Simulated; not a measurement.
# HfGe2As4 monolayer in a perpendicular field

Wanted: the out-of-plane response of the HfGe2As4 monolayer. A positive field points along +c.

Main program and level: unnamed code; plane-wave DFT, PBE-D3(BJ), built-in PAW (set soft_1); PAW set soft_1.

Most raw output is cut from this account.

## 1. The starting structure

The cell holds 7 atoms: 4 As, 2 Ge and 1 Hf. Its edges and angles: a = 3.730 Å, b = 3.730 Å, c = 50.570 Å, α = 90.0°, β = 90.0°, γ = 120.0°. Vacuum lies along c.

## 2. Relaxing the slab

The starting cell is a guess, so the in-plane lattice and the atoms are relaxed first, with the slab cut off from its images along the normal.

Contents of input.yaml:

```yaml
crystal:
  lattice:
    - [3.73, 0.0, 0.0]
    - [-1.865, 3.2302747561, 0.0]
    - [0.0, 0.0, 50.5703425596]
  atoms:
    - { symbol: As, position: [0.0, 0.0, 0.4033984934] }
    - { symbol: Ge, position: [0.3333333333, 0.6666666667, 0.4204638049] }
    - { symbol: As, position: [0.3333333333, 0.6666666667, 0.4663404963] }
    - { symbol: Hf, position: [0.0, 0.0, 0.5] }
    - { symbol: As, position: [0.3333333333, 0.6666666667, 0.5336595037] }
    - { symbol: Ge, position: [0.3333333333, 0.6666666667, 0.5795361951] }
    - { symbol: As, position: [0.0, 0.0, 0.5966015066] }
  periodic: [true, true, false]
kpoints:
  mp_grid: { grid: [12, 12, 1] }
hamiltonian:
  xc: pbe
  dispersion: d3bj
  pseudopotentials: { kind: paw, paw: { folder: soft_1 } }
scf:
  occupations: { method: fermi_dirac, width: 0.05 }
  convergence: { dr2_threshold: 1.0e-09 }
relax:
  f_tol: 0.004
  max_steps: 90
  cell: {}
output:
  write_potential: true
  write_density: true
  volumetric_format: npy
```

Started as:

```
$ dft run input.yaml --threads 4 --pin off --max-ram 6144MiB --backend cpu --events-out ev --progress --plain --runs-dir out
```

The job ended after 3.3 min (4 threads of Arm Neoverse V1, shared host; peak memory 1.6 GiB; 13 min of CPU time).

Step by step:

```
step  energy less that of the first step (eV)  largest force component (eV/Å)  volume (Å³)
   1                                   0.0000                          2.7930       609.32
   2                                  -1.0479                          0.5752       609.67
   3                                  -1.1609                          0.1020       626.48
   4                                  -1.1725                          0.0531       639.14
   5                                  -1.1730                          0.0072       638.06
   6                                  -1.1730                          0.0020       638.12
  7*                                  -1.1749                          0.0017       638.12
```

Relaxation steps marked * repeat the geometry before them on a plane-wave basis chosen anew for their cell, so energy and pressure can jump there.

Forces are held to the 12 operations that the run works with; a distortion that breaks them can't arise in this run.

```
cell as run  before  after  change
      a (Å)   3.730  3.817  +2.3 %
      b (Å)   3.730  3.817  +2.3 %
```

The atoms that moved most (Å, along periodic axes as changes of fractional coordinates times the final cell, across vacuum about the mean position):

```
atom     dx     dy      dz  length
 As1  0.000  0.000  -0.195   0.195
 As7  0.000  0.000   0.195   0.195
 As3  0.000  0.000   0.172   0.172
 As5  0.000  0.000  -0.172   0.172
 Ge6  0.000  0.000  -0.068   0.068
 Ge2  0.000  0.000   0.068   0.068
```

This step gave:

- energy at zero smearing: -43740.3045 eV

The lattice constant a goes from 3.730 to 3.817 Å.

## 3. Single point, field 0

A sawtooth potential applies the field, turning back in the middle of the vacuum. With the dipole correction the typed value is the field outside the slab. The induced dipole is small, so the SCF threshold is tight.

The cell differs from the one that the last finished run ended in (c 50.570 → 28.160 Å).

Contents of input.yaml:

```yaml
crystal:
  lattice:
    - [3.8171466247, 0.0, 0.0]
    - [-1.9085733124, 3.305745947, 0.0]
    - [0.0, 0.0, 28.1598926027]
  atoms:
    - { symbol: As, position: [0.0, 0.0, 0.3196034916] }
    - { symbol: Ge, position: [0.3333333333, 0.6666666667, 0.3595798506] }
    - { symbol: As, position: [0.3333333333, 0.6666666667, 0.445664639] }
    - { symbol: Hf, position: [0.0, 0.0, 0.5] }
    - { symbol: As, position: [0.3333333333, 0.6666666667, 0.554335361] }
    - { symbol: Ge, position: [0.3333333333, 0.6666666667, 0.6404201494] }
    - { symbol: As, position: [0.0, 0.0, 0.6803965084] }
kpoints:
  mp_grid: { grid: [12, 12, 1] }
  band_path:
    path: [[0, 0, 0], [0.5, 0, 0], [0.33333333, 0.33333333, 0], [0, 0, 0]]
    npoints: 16
hamiltonian:
  xc: pbe
  dispersion: d3bj
  pseudopotentials: { kind: paw, paw: { folder: soft_1 } }
scf:
  occupations: { method: fermi_dirac, width: 0.02585 }
  convergence: { dr2_threshold: 1.0e-10 }
efield:
  axis: 3
  dipole_correction: true
  ramp_position: 0.97
  ramp_width: 0.06
  amplitude: 0
output:
  dos: { projected: true, e_range: [-6, 5] }
  write_potential: true
  write_density: true
  volumetric_format: npy
  elf: true
```

Run time: 40 s. Hardware: 4 threads; peak memory 1.3 GiB.

This step gave:

```
energy at zero smearing   : -43740.3065 eV
work function, upper face : 4.983 eV
dipole along the normal   : -9.66e-7 e·Å
```

Running mean over a fixed 2.8 Å (it still follows the layers) of the planar mean; the ramp of the sawtooth is left out. Table of electron's electrostatic potential energy less the Fermi level by z:

```
z (Å)  electron's electrostatic potential energy less the Fermi level (eV)
  3.5                                                                 4.98
  4.0                                                                 4.98
  4.5                                                                 4.98
  5.0                                                                 4.98
  5.5                                                                 4.97
  6.0                                                                 4.93
  6.5                                                                 4.75
  7.0                                                                 4.06
  7.5                                                                 2.89
  8.0                                                                 1.45
  8.5                                                               -0.594
  9.0                                                                -2.27
  9.5                                                                -3.24
 10.0                                                                -2.86
 10.5                                                                -2.32
 11.0                                                                -1.56
 11.5                                                               -0.615
 12.0                                                               -0.686
 12.5                                                                -1.87
 13.0                                                                -3.71
 13.5                                                                -4.90
 14.0                                                                -5.41
 14.5                                                                -5.12
 15.0                                                                -4.19
 15.5                                                                -2.45
 16.0                                                               -0.928
 16.5                                                               -0.526
 17.0                                                                -1.17
 17.5                                                                -2.17
 18.0                                                                -2.64
 18.5                                                                -3.25
 19.0                                                                -2.69
 19.5                                                                -1.18
 20.0                                                                0.816
 20.5                                                                 2.50
 21.0                                                                 3.69
 21.5                                                                 4.61
 22.0                                                                 4.89
 22.5                                                                 4.96
 23.0                                                                 4.98
 23.5                                                                 4.98
 24.0                                                                 4.98
 24.5                                                                 4.98
 25.0                                                                 4.98
```

The density of states has structure finer than the step of the table below, so its rows give means over 0.25 eV, whole bins alone (the curve runs from -6 to 1.99 eV). Peaks (eV: height): -4.210: 8.92, -3.600: 10.3, -2.860: 10.2, -1.810: 13.0, -1.480: 9.19, -0.980: 9.62, -0.820: 11.2.

Table of density of states by energy, zero at the Fermi level; means over each step:

```
energy (eV)  density of states (states/eV a cell)
      -5.75                                 0.673
      -5.50                                 0.691
      -5.25                                     0
      -5.00                                     0
      -4.75                                     0
      -4.50                                0.0270
      -4.25                                  6.28
      -4.00                                  3.91
      -3.75                                  3.34
      -3.50                                  5.35
      -3.25                                  2.89
      -3.00                                  3.64
      -2.75                                  3.93
      -2.50                                  4.67
      -2.25                                  4.92
      -2.00                                  6.02
      -1.75                                  7.16
      -1.50                                  5.06
      -1.25                                  4.64
      -1.00                                  6.92
      -0.75                                  7.75
      -0.50                                  2.09
      -0.25                                 0.945
       0.00                                 0.830
       0.25                                  1.28
       0.50                                  2.27
       0.75                                  2.76
       1.00                                  1.28
       1.25                                 0.673
       1.50                                  3.54
       1.75                                  3.28
```

Projected DOS per atom over height of the atomic layer and energy from the Fermi level. Layers: As Ge As Hf As Ge As from below.

Ten even steps from '_' (0.00 states/eV) to '@' (1.71 states/eV), each cell a mean:
```
--::__::__::--
::::..==..::::
______::______
..____@@____..
______++______
______::______
____::::::____
==__@@**@@__==
==..######..==
++::==--==::++
%%--++--++--%%
++--++--++--++
==----------==
----::::::----
::::::::::::::
----==--==----
::--++--++--::
::::--..--::::
______________
______________
______________
______________
```
Columns: height of the atomic layer (Å) from 9 to 19.2 (not evenly spaced); rows upwards: energy from the Fermi level (eV) from -5.96 to 1.96.

Electronic bands along the path, in eV, zero at the Fermi level:

```
  point  band 54  band 55  band 56  band 57  band 58  band 59  band 60  band 61
      Γ    -0.60    -0.60     0.09     0.09     0.64     1.14     1.74     3.12
halfway    -1.31    -0.89    -0.80    -0.69     0.57     1.72     1.78     2.78
      M    -1.78    -1.43    -1.25    -0.30    -0.05     1.32     1.40     2.30
halfway    -1.84    -1.74    -1.36    -0.83     0.62     1.73     2.44     2.98
      K    -2.53    -2.23    -1.47    -0.62     1.38     1.45     2.31     2.62
halfway    -1.55    -0.98    -0.97    -0.79     0.65     2.23     2.98     3.03
      Γ    -0.60    -0.60     0.09     0.09     0.64     1.14     1.74     3.12
```

Electrostatic potential energy in the ca plane at fractional y = 0.667, with atoms of Ge and As within 0.2 Å of it. With pseudopotentials it is smooth inside the atoms' cores, unlike the true potential.

Ten even steps from '0' (-17 eV) to '9' (7 eV), each cell a mean:
```
99999999999999999998667888999998764457899999
99999999999999999987656889999998764357899999
99999999999999999998767888999998865467889999
99999999999999999998877666888766776677667888
99999999999999999999873001576211267774111476
99999999999999999999850000162388237751795154
99999999999999999999840000051599527741998142
99999999999999999999850000263277237751584154
99999999999999999999874102576311367774112577
99999999999999999998877667888877776667777888
```
Columns run along c (16.0 Å, from fractional 0.06 to 0.62 of the cell; values clipped at the 3rd and 97th percentile), rows up along a (3.8 Å). Atoms in or near the plane, at fractional coordinates: Ge at (0.36, 0.33), As at (0.45, 0.33), As at (0.55, 0.33).

ELF in the ca plane at fractional y = 0.667, with atoms of Ge and As within 0.2 Å of it. It is the smooth field of the valence electrons, not physical close to the nuclei.

Ten even steps from '0' (0.00) to '9' (0.75), each cell a mean:
```
00001357887776421124553111245531013567778864
00001368987665310001221111122210002456778875
00001257877776421135663111256642113577778764
00000123556787654468998412699975445678765431
00000001135665556788889634898788765556642100
00000000014532247974247634762268963224421000
00000000013534347972126534641148962524421000
00000000024542357975357634763368863235531000
00000001235665556788899634898887665566642210
00000134566787643468997312599975345678766532
```
Columns run along c (16.0 Å, from fractional 0.19 to 0.76 of the cell), rows up along a (3.8 Å). Atoms in or near the plane, at fractional coordinates: Ge at (0.36, 0.33), As at (0.45, 0.33), As at (0.55, 0.33), Ge at (0.64, 0.33).

Valence density in the ca plane at fractional y = 0.667, with atoms of Ge and As within 0.2 Å of it. It is the smooth field of the valence electrons, not physical close to the nuclei.

Ten steps, logarithmic in the rise over the least value, from '0' (0 e/Å³) to '9' (35 e/Å³), each cell a mean:
```
00000000001110000000000111000000000011110000
00000000011110000000000111000000000001110000
00000000001110000000000111000000000011110000
00000000000111100001111100111110001111100000
00000000000122211112321101123321112321100000
00000000000147731126862111147742125762100000
00000000000269942238983111259952127983100000
00000000000147631125752111137632125762100000
00000000000112211112221101122211111221100000
00000000001111100001111101111100000111100000
```
Columns run along c (16.0 Å, from fractional 0.19 to 0.76 of the cell), rows up along a (3.8 Å). Atoms in or near the plane, at fractional coordinates: Ge at (0.36, 0.33), As at (0.45, 0.33), As at (0.55, 0.33), Ge at (0.64, 0.33).

The work function of the upper face is 4.98 eV.

## 4. Atoms held, field 0.1 V/Å

Changes to input.yaml since step 3:

```diff
@@ -28,7 +28,6 @@
   dipole_correction: true
-  ramp_position: 0.97
-  ramp_width: 0.06
-  amplitude: 0
+  ramp_position: 0.9606
+  ramp_width: 0.0788
+  amplitude: 0.1
 output:
-  dos: { projected: true, e_range: [-6, 5] }
   write_potential: true
@@ -36,2 +35 @@
   volumetric_format: npy
-  elf: true
```

It took 41 s on 4 threads; peak memory 1.2 GiB.

The dipole is 0.0860 e·Å.

## 5. Atoms held, field -0.1 V/Å

Changes to input.yaml since step 4:

```diff
@@ -30,3 +30,3 @@
   ramp_width: 0.0788
-  amplitude: 0.1
+  amplitude: -0.1
 output:
```

Run time: 40 s. Hardware: 4 threads; peak memory 1.2 GiB.

The dipole is -0.0860 e·Å.

## 6. Response, atoms held

This step: plane-wave DFT, PBE-D3(BJ), built-in PAW (set soft_1); response to a field along the normal, atoms held; PAW set soft_1.

The dipoles give the slope, and the difference of two potentials shows where the field is screened.

This step gave:

- equivalent conductor thickness p/(ε₀AE): 12.33 Å
- distance between the outer atoms: 10.16 Å

Table of dipole of the cell by applied field:

```
applied field (V/Å)  dipole of the cell (e·Å)
            -0.1000                   -0.0860
             0.0000                   -9.7e-7
             0.1000                    0.0860
```

Local field over the applied field, running mean. From the potentials at -0.1 and 0.1 V/Å; running mean over 2.5 Å. The local field over applied field by z:

```
z (Å)  local field over applied field
    5                           0.993
    6                           0.952
    7                           0.763
    8                           0.419
    9                           0.114
   10                          0.0422
   11                          0.0540
   12                          0.0379
   13                          0.0282
   14                          0.0189
   15                          0.0296
   16                          0.0303
   17                          0.0580
   18                          0.0414
   19                          0.0865
   20                           0.363
   21                           0.713
   22                           0.936
   23                           0.991
   24                           0.999
```

Electrons, planar mean, per unit field. Table of induced electron density by z:

```
z (Å)  induced electron density (e/Å³ per V/Å)
  4.5                                   9.9e-6
  5.0                                   3.0e-5
  5.5                                   8.7e-5
  6.0                                   2.4e-4
  6.5                                   6.1e-4
  7.0                                  0.00141
  7.5                                  0.00275
  8.0                                  0.00340
  8.5                                  0.00152
  9.0                                   7.7e-4
  9.5                                   5.8e-4
 10.0                                  -6.8e-4
 10.5                                  -9.2e-4
 11.0                                   5.7e-4
 11.5                                   2.6e-4
 12.0                                  -1.2e-4
 12.5                                   6.9e-4
 13.0                                   2.2e-4
 13.5                                 -0.00112
 14.0                                  -1.4e-4
 14.5                                   1.0e-3
 15.0                                   2.7e-4
 15.5                                  -6.5e-4
 16.0                                  -1.9e-4
 16.5                                  -1.4e-5
 17.0                                  -6.2e-4
 17.5                                   3.2e-4
 18.0                                  0.00114
 18.5                                  -2.9e-4
 19.0                                  -6.7e-4
 19.5                                 -0.00104
 20.0                                 -0.00304
 20.5                                 -0.00315
 21.0                                 -0.00180
 21.5                                  -8.0e-4
 22.0                                  -3.2e-4
 22.5                                  -1.2e-4
 23.0                                  -4.2e-5
 23.5                                  -1.4e-5
 24.0                                  -4.6e-6
```

By hand: between -0.1 and 0.1 V/Å the dipole changes by 0.1720 e·Å, a slope of 0.8598 e·Å²/V. A perfect conductor of thickness t has p = ε₀AEt, so t = 180.95 × 0.8598 / 12.619 = 12.33 Å (e/ε₀ = 180.95 V·Å, A in Å²).

The induced dipole is that of a conductor 12.33 Å thick.

## 7. Outcome

| Quantity | Value |
| --- | --- |
| gap without field | none |
| work function, upper face | 4.98 eV |
| equivalent conductor thickness, atoms held | 12.3 Å |

The induced dipole equals that of a perfect conductor 12.33 Å thick, while the outer atoms lie 10.16 Å apart. There is no gap over 0.03 eV, with or without the field. The main runs have no spin polarisation; a magnetic state could lie lower and would change these results. Spin-orbit coupling is left out, which matters for the bands of elements this heavy. The outer anions sit over the metal atoms, one of several polytypes of such layers and not the lowest for every compound.

[Logs are printed without paths, hosts, clocks, repeated set-up lines and the standing remarks that a program may print on its own settings, such as how far it seeks lower states.]

[Hosts, paths, dates, database ids (printed as entryN), source tags and the programs' standing remarks are cut or masked in the printed files.]

[Maps of the electrostatic potential energy from the program leave out the sawtooth potential of an applied field or a dipole correction, so their vacuum need not be flat; planar profiles and work functions include it.]

[The density of states shown here was stored with 400 of the rows of the run's finer table, so its peaks can read low, often by over a quarter, or be missed, and its means over a window can be off by a tenth or more.]
